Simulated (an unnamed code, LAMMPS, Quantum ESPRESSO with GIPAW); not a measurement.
# NMR parameters of a model of borosilicate glass, Si9B4Na6O27

Which local units give which NMR lines? A small periodic model is made and every site computed. The system is a borosilicate glass of 46 atoms, Si9B4Na6O27. Measured values for like units in real glasses exist for 11B in B[3] and 11B in B[4]; they stand at the end.

Report form: the programs' logs are mostly left out.

## Step 1: Making the glass

A glass has no crystal structure to start from, so one is made by melting and cooling.

9 SiO2, 2 B2O3 and 3 Na2O are placed at random in a cube, melted at 2200 K and cooled at 10 K/ps under a pair potential with partial charges, then annealed from 600 K and put through a short minimisation. The parameters are a working set for making starting structures, not a validated force field for this composition.

Input file glass.data:

```
glass

46 atoms
4 atom types

0 8.7044 xlo xhi
0 8.7044 ylo yhi
0 8.7044 zlo zhi

Masses

1 28.085 # Si
2 10.810 # B
3 22.990 # Na
4 15.999 # O

Atoms # charge

1 1 1.8900 2.8139 6.3208 5.8619
2 1 1.8900 5.2372 5.4595 0.1980
3 1 1.8900 4.3454 2.9077 6.4622
4 1 1.8900 0.4072 1.1606 7.4739
5 1 1.8900 1.6401 2.7169 2.3596
6 1 1.8900 8.5362 5.1567 0.8938
7 1 1.8900 6.5183 1.0271 4.5469
8 1 1.8900 6.8675 6.2550 6.5279
9 1 1.8900 6.3014 3.9722 6.6391
10 2 1.4175 3.8558 2.1634 8.4815
11 2 1.4175 4.6519 7.9826 3.6435
12 2 1.4175 0.5926 6.8954 3.2262
13 2 1.4175 8.6601 2.0171 1.4200
14 3 0.4725 1.7995 3.9353 5.7788
15 3 0.4725 4.5615 7.1856 5.7811
16 3 0.4725 8.2293 0.8093 3.4474
17 3 0.4725 3.4844 7.0389 7.4621
18 3 0.4725 6.1476 5.5176 3.8092
19 3 0.4725 0.4460 7.6082 8.5288
20 4 -0.9450 2.7404 3.5992 7.3323
21 4 -0.9450 6.3385 1.3837 2.2129
22 4 -0.9450 2.7775 5.7815 3.2405
23 4 -0.9450 0.1793 4.5171 7.0084
24 4 -0.9450 4.3688 4.6759 5.9405
[... 19 lines left out ...]
44 4 -0.9450 0.6050 4.2341 4.0628
45 4 -0.9450 7.9242 5.5749 4.4742
46 4 -0.9450 1.1483 6.7230 5.4104
```

Input file in.glass:

```
units metal
atom_style charge
boundary p p p
read_data glass.data
pair_style hybrid/overlay coul/dsf 0.25 8.0 buck 7.0 pedone 4.0
pair_coeff * * coul/dsf
pair_coeff 1 1 pedone 0.0 1.0 1.0 20.0 # short-range wall
pair_coeff 1 2 buck 337.7 0.29 0.0 # Si-B
pair_coeff 1 2 pedone 0.0 1.0 1.0 20.0 # short-range wall
pair_coeff 1 3 pedone 0.0 1.0 1.0 20.0 # short-range wall
pair_coeff 1 4 buck 50306.1 0.161 46.2978 # Si-O
pair_coeff 1 4 pedone 0.0 1.0 1.0 0.3 # short-range wall
pair_coeff 2 2 buck 484.4 0.35 0.0 # B-B
pair_coeff 2 2 pedone 0.0 1.0 1.0 20.0 # short-range wall
pair_coeff 2 3 pedone 0.0 1.0 1.0 20.0 # short-range wall
pair_coeff 2 4 buck 206941.81 0.124 35.0018 # B-O
pair_coeff 2 4 pedone 0.0 1.0 1.0 0.3 # short-range wall
pair_coeff 3 3 pedone 0.0 1.0 1.0 20.0 # short-range wall
pair_coeff 3 4 buck 120303.8 0.17 0.0 # Na-O
pair_coeff 3 4 pedone 0.0 1.0 1.0 0.3 # short-range wall
pair_coeff 4 4 buck 9022.79 0.265 85.0921 # O-O
pair_coeff 4 4 pedone 0.0 1.0 1.0 30.0 # short-range wall
neigh_modify every 1 delay 0 check yes one 4000
minimize 1e-6 1e-6 300 3000
reset_timestep 0
timestep 0.001
velocity all create 2200 2094 mom yes rot yes
thermo_style custom step temp pe press vol density
thermo 5000
fix 1 all nvt temp 2200 2200 0.1
run 20000
unfix 1
timestep 0.002
thermo 7916
dump 1 all custom 19000 quench.dump id type xs ys zs
dump_modify 1 sort id
fix 2 all nvt temp 2200 300 0.1
run 95000
unfix 2
undump 1
thermo 2500
fix 3 all nvt temp 600 300 0.1
run 15000
unfix 3

minimize 1e-10 1e-8 2000 20000
write_dump all custom final.dump id type xs ys zs modify sort id
```

The run is started by

```
lmp -in in.glass -log none -nocite
```

## Step 2: Relaxation by DFT

Shieldings move by ppm for hundredths of an ångström, so the atoms must first be relaxed by DFT. Cell and atoms are free.

This step: DFT, PBE, plane waves, PAW, scalar-relativistic, relaxation; PAW set soft_1 (unnamed code).

Input file input.yaml:

```yaml
crystal:
  lattice:
    - [8.7044, 0.0, 0.0]
    - [0.0, 8.7044, 0.0]
    - [0.0, 0.0, 8.7044]
  atoms:
    - { symbol: Si, position: [0.249859, 0.925278, 0.067201] }
    - { symbol: Si, position: [0.830891, 0.836975, 0.572159] }
    - { symbol: Si, position: [0.289806, 0.621812, 0.912643] }
    - { symbol: Si, position: [0.35078, 0.209351, 0.258152] }
    - { symbol: Si, position: [0.115666, 0.73663, 0.356777] }
    - { symbol: Si, position: [0.298957, 0.103164, 0.615579] }
    - { symbol: Si, position: [0.53518, 0.501409, 0.250914] }
    - { symbol: Si, position: [0.014354, 0.049904, 0.804147] }
[... 34 atom lines left out ...]
    - { symbol: O, position: [0.709392, 0.957736, 0.501079] }
    - { symbol: O, position: [0.255077, 0.745294, 0.479055] }
    - { symbol: O, position: [0.402191, 0.226977, 0.711609] }
    - { symbol: O, position: [0.352556, 0.06389, 0.140079] }
  symmetry: { detect: false }
kpoints:
  mp_grid: { grid: [2, 2, 2] }
scf:
  occupations: { method: fermi_dirac, width: 0.05 }
hamiltonian:
  xc: pbe
  pseudopotentials: { kind: paw, paw: { folder: soft_1 } }
output:
  forces: true
  stress: true
relax:
  f_tol: 0.04
  max_steps: 160
  escape_saddle: false
  cell: { stress_tol: 0.4, fix: [] }
```

The run is started by

```
dft run input.yaml --threads 4 --pin off --max-ram 14336MiB --backend cpu --events-out ev --progress --plain --runs-dir out
```

The job ended after 6.1 min (4 threads of Arm Neoverse V1, shared host; peak memory 2.6 GiB).

Relaxation path:

| step | energy less that of the first step (eV) | largest force component (eV/Å) | pressure (GPa) | volume (Å³) |
| --- | --- | --- | --- | --- |
| 1 | 0.0000 | 3.3763 | -2.22 | 659.50 |
| 2 | -1.7188 | 1.8355 | -0.76 | 642.32 |
| 3 | -2.5381 | 0.7624 | 0.52 | 624.56 |
| 4 | -2.7773 | 0.5574 | 0.46 | 619.93 |
| 5 | -2.9131 | 0.5253 | 0.04 | 616.55 |
| 6 | -3.0002 | 0.3523 | -0.22 | 614.56 |
| 7 | -3.1036 | 0.3336 | -0.05 | 609.97 |
| 8 | -3.1649 | 0.2783 | -0.04 | 608.42 |
| 9 | -3.2125 | 0.3056 | -0.02 | 608.52 |
| 10 | -3.2617 | 0.3141 | -0.20 | 606.90 |
| 11 | -3.3050 | 0.7291 | 0.45 | 600.93 |
| 12 | -3.3387 | 0.1528 | -0.05 | 604.61 |
| 13 | -3.3422 | 0.2236 | -0.21 | 604.31 |
| 14 | -3.3633 | 0.0949 | 0.09 | 602.77 |
| 15 | -3.3711 | 0.0965 | 0.00 | 602.37 |
| 16 | -3.3735 | 0.0595 | -0.02 | 602.12 |
| 17 | -3.3738 | 0.0578 | 0.00 | 602.10 |
| 18 | -3.3740 | 0.0291 | 0.01 | 602.14 |
| 19* | -3.3300 | 0.0297 | -0.15 | 602.14 |

Relaxation steps marked * repeat the geometry before them on a plane-wave basis chosen anew for their cell, so energy and pressure can jump there.

| cell as run | before | after | change |
| --- | --- | --- | --- |
| a (Å) | 8.704 | 8.575 | -1.5 % |
| b (Å) | 8.704 | 8.179 | -6.0 % |
| c (Å) | 8.704 | 8.614 | -1.0 % |
| α (°) | 90.00 | 88.42 | -1.8 % |
| β (°) | 90.00 | 93.93 | +4.4 % |
| γ (°) | 90.00 | 92.18 | +2.4 % |
| volume (Å³/atom) | 14.34 | 13.09 | -8.7 % |

The atoms that moved most (Å, as changes of fractional coordinates times the final cell):

| atom | dx | dy | dz | length |
| --- | --- | --- | --- | --- |
| O45 | 0.320 | -0.357 | 0.382 | 0.613 |
| Na18 | -0.443 | 0.379 | -0.162 | 0.605 |
| Na19 | 0.417 | 0.054 | -0.413 | 0.589 |
| O36 | 0.041 | 0.267 | -0.479 | 0.550 |
| O23 | 0.370 | 0.300 | 0.266 | 0.545 |
| Na17 | 0.035 | 0.508 | 0.113 | 0.522 |
| O27 | -0.082 | 0.453 | 0.133 | 0.479 |
| O37 | -0.114 | -0.436 | -0.151 | 0.475 |

## Step 3: Electric field gradients

Nuclei with spin above ½ feel the field gradient, which sets the width and offset of their lines. It is a ground-state property, so one SCF run gives it.

This step: DFT, PBE, plane waves, PAW, scalar-relativistic, field gradients; PAW set soft_1, on the relaxed atoms.

Input file input.yaml:

```yaml
crystal:
  lattice:
    - [8.56837257, -0.15755803, -0.29403798]
    - [-0.15755803, 8.17709752, 0.11325178]
    - [-0.29403798, 0.11325178, 8.60859481]
  atoms:
    - { symbol: Si, position: [0.23410243, 0.9186237, 0.07156158] }
    - { symbol: Si, position: [0.83608063, 0.83650464, 0.55768061] }
[... 38 atom lines left out ...]
    - { symbol: O, position: [0.59865823, 0.43397578, 0.66246607] }
    - { symbol: O, position: [0.12895671, 1.0280625, 0.94708004] }
    - { symbol: O, position: [0.72834686, 0.96481352, 0.4615241] }
    - { symbol: O, position: [0.25905996, 0.72329377, 0.4654275] }
    - { symbol: O, position: [0.44032674, 0.18338408, 0.75781101] }
    - { symbol: O, position: [0.37031718, 0.03144057, 0.17099962] }
  symmetry: { detect: false }
kpoints:
  mp_grid: { grid: [2, 2, 2] }
scf:
  occupations: { method: fixed }
hamiltonian:
  xc: pbe
  pseudopotentials: { kind: paw, frozen_core: stored, paw: { folder: soft_1 } }
output:
  forces: true
  stress: true
  efg: { quadrupole_moments_barn: { B: 0.04059, Na: 0.104, O: -0.02558 } }
  write_density: true
  write_potential: true
  elf: true
  volumetric_format: npy
```

Elapsed: 35 s, on 4 threads; peak memory 2.4 GiB; 2.2 min of CPU time.

The largest coupling is 7.2 MHz, on O34 (bridging B-O-B).

Valence density in the ab plane at fractional z = 0.917, with atoms of Si and B and Na and O within 0.2 Å of it. It is the smooth field of the valence electrons, not physical close to the nuclei.

Values in e/Å³, 12 rows by 16 columns, each cell a mean:
```
 0  1  1  0  0  0  0  0  0  0  0  1  1  0  0  0
 0  0  0  0  0  1  0  0  0  3  2  0  0  0  0  0
 0  0  0  0  1  2  1  0  1 12  7  0  0  0  0  0
 0  0  0  0  1  1  0  0  0  1  0  0  0  0  0  0
 0  0  0  0  0  0  0  0  0  0  0  0  0  0  0  0
 0  0  1  1  0  1  3  3  1  0  0  0  0  0  0  0
 0  0  0  0  0  1  5  4  1  0  0  0  0  0  0  0
 0  0  0  0  0  0  1  1  0  1  2  2  0  0  0  0
 0  0  0  0  0  0  0  0  0  1  4  4  1  0  0  0
 0  0  0  0  0  0  0  0  0  0  1  1  1  1  1  0
 0  1  1  0  0  0  0  0  0  0  0  1  1  1  0  0
 1  3  5  1  0  0  0  0  0  0  0  1  2  1  0  0
```
Columns run along a (8.6 Å), rows up along b (8.2 Å). Atoms in or near the plane, at fractional coordinates: Si at (0.27, 0.60), B at (0.77, 0.16), Na at (0.60, 0.79), O at (0.67, 0.29), O at (0.42, 0.47).

ELF in the ab plane at fractional z = 0.917, with atoms of Si and B and Na and O within 0.2 Å of it. It is the smooth field of the valence electrons, not physical close to the nuclei.

Values, 12 rows by 16 columns, each cell a mean:
```
0.40 0.70 0.71 0.47 0.15 0.13 0.10 0.02 0.01 0.06 0.32 0.67 0.78 0.58 0.11 0.05
0.06 0.19 0.18 0.19 0.51 0.69 0.60 0.13 0.17 0.43 0.33 0.13 0.28 0.19 0.03 0.01
0.00 0.01 0.06 0.38 0.75 0.81 0.74 0.16 0.36 0.47 0.53 0.21 0.01 0.01 0.00 0.00
0.02 0.04 0.09 0.26 0.58 0.66 0.38 0.06 0.10 0.32 0.26 0.04 0.00 0.00 0.00 0.00
0.20 0.30 0.37 0.25 0.25 0.24 0.39 0.37 0.18 0.02 0.01 0.01 0.00 0.00 0.00 0.05
0.47 0.64 0.68 0.57 0.23 0.65 0.75 0.76 0.66 0.15 0.02 0.02 0.01 0.00 0.01 0.11
0.37 0.66 0.68 0.44 0.22 0.69 0.67 0.69 0.66 0.17 0.25 0.37 0.24 0.03 0.01 0.05
0.04 0.19 0.26 0.10 0.07 0.39 0.63 0.60 0.30 0.52 0.75 0.80 0.61 0.08 0.08 0.08
0.14 0.01 0.01 0.00 0.01 0.04 0.10 0.13 0.26 0.75 0.66 0.69 0.57 0.21 0.49 0.50
0.17 0.12 0.21 0.12 0.02 0.03 0.14 0.16 0.09 0.34 0.59 0.63 0.24 0.49 0.68 0.55
0.28 0.66 0.75 0.62 0.18 0.02 0.09 0.13 0.03 0.04 0.25 0.50 0.41 0.34 0.27 0.21
0.61 0.76 0.67 0.76 0.32 0.03 0.01 0.01 0.01 0.14 0.56 0.77 0.78 0.56 0.12 0.10
```
Columns run along a (8.6 Å), rows up along b (8.2 Å). Atoms in or near the plane, at fractional coordinates: Si at (0.27, 0.60), B at (0.77, 0.16), Na at (0.60, 0.79), O at (0.67, 0.29), O at (0.42, 0.47).

## Step 4: The SCF step for GIPAW

The magnetic response is built on the occupied wave functions of its own program, converged tightly since errors pass straight into the currents. One k-point at (¼, ¼, ¼) stands for the zone, which converges faster than Γ at the same cost.

A patched development version of Quantum ESPRESSO. The PAW files were made with ld1.x from the pslibrary 1.0.0 recipes, with GIPAW reconstruction switched on.

Input file scf.in:

```
&control
  calculation = 'scf'
  prefix = 'x'
  outdir = './tmp/'
  pseudo_dir = './'
/
&system
  ibrav = 0
  nat = 46
  ntyp = 4
  ecutwfc = 70
  ecutrho = 420
  nbnd = 132
  nosym = .true.
/
&electrons
  conv_thr = 1.0d-09
  mixing_beta = 0.7
  electron_maxstep = 100
/
ATOMIC_SPECIES
  Si 28.085 Si.pbe-n-kjpaw_psl.1.0.0-gipaw.UPF
  B 10.810 B.pbe-n-kjpaw_psl.1.0.0-gipaw.UPF
  Na 22.990 Na.pbe-spn-kjpaw_psl.1.0.0-gipaw.UPF
  O 15.999 O.pbe-n-kjpaw_psl.1.0.0-gipaw.UPF
CELL_PARAMETERS angstrom
  8.56837257 -0.15755803 -0.29403798
  -0.15755803 8.17709752 0.11325178
  -0.29403798 0.11325178 8.60859481
ATOMIC_POSITIONS crystal
  Si 0.23410243 0.91862370 0.07156158
  Si 0.83608063 0.83650464 0.55768061
  Si 0.27451162 0.59608469 0.91058529
  Si 0.36158965 0.20209686 0.27050356
  Si 0.10548700 0.70999455 0.34890689
  Si 0.30867497 0.10087911 0.63456117
  Si 0.52992142 0.52578492 0.25272894
  Si 0.02764753 0.07393088 0.78559182
[... 34 atom lines left out ...]
  O 0.72834686 0.96481352 0.46152410
  O 0.25905996 0.72329377 0.46542750
  O 0.44032674 0.18338408 0.75781101
  O 0.37031718 0.03144057 0.17099962
K_POINTS crystal
  1
  0.25 0.25 0.25 1
```

The run is started by

```
mpirun -np 4 pw.x -in scf.in > scf.out
```

## Step 5: GIPAW: job nmr

Linear response to a magnetic field of long wavelength gives the induced current, and from it the shielding tensor of every atom at once.

Input file nmr.in:

```
&inputgipaw
  job = 'nmr'
  prefix = 'x'
  tmp_dir = './tmp/'
  restart_mode = 'from_scratch'
  verbosity = 'low'
  q_gipaw = 0.01
  spline_ps = .true.
  conv_threshold = 1.0d-12
  use_nmr_macroscopic_shape = .false.
  pawproj(1) = .true.
  pawproj(2) = .true.
  pawproj(3) = .true.
  pawproj(4) = .true.
/
```

The run is started by

```
mpirun -np 4 gipaw.x -in nmr.in > nmr.out
```

This build of gipaw.x prints that it isn't audited and that its numbers are no references by themselves.

The f-sum rule, a check on cutoff and mesh, is missed by at most 0.069 electrons on its diagonal, or 0.001 an atom. Its off-diagonal terms don't vanish on a single k-point.

(Continued in part 2 of 2.)

[Logs are printed without paths, hosts, clocks, repeated set-up lines and the standing remarks that a program may print on its own settings, such as how far it seeks lower states.]

[Hosts, paths, dates, database ids (printed as entryN), source tags and the programs' standing remarks are cut or masked in the printed files.]

[Where a shifted k mesh is named, it is that of the shielding runs; field gradients and relaxations by the unnamed code can have run on the unshifted mesh.]

[This study's Quantum ESPRESSO runs used a patched development version (8.0dev).]
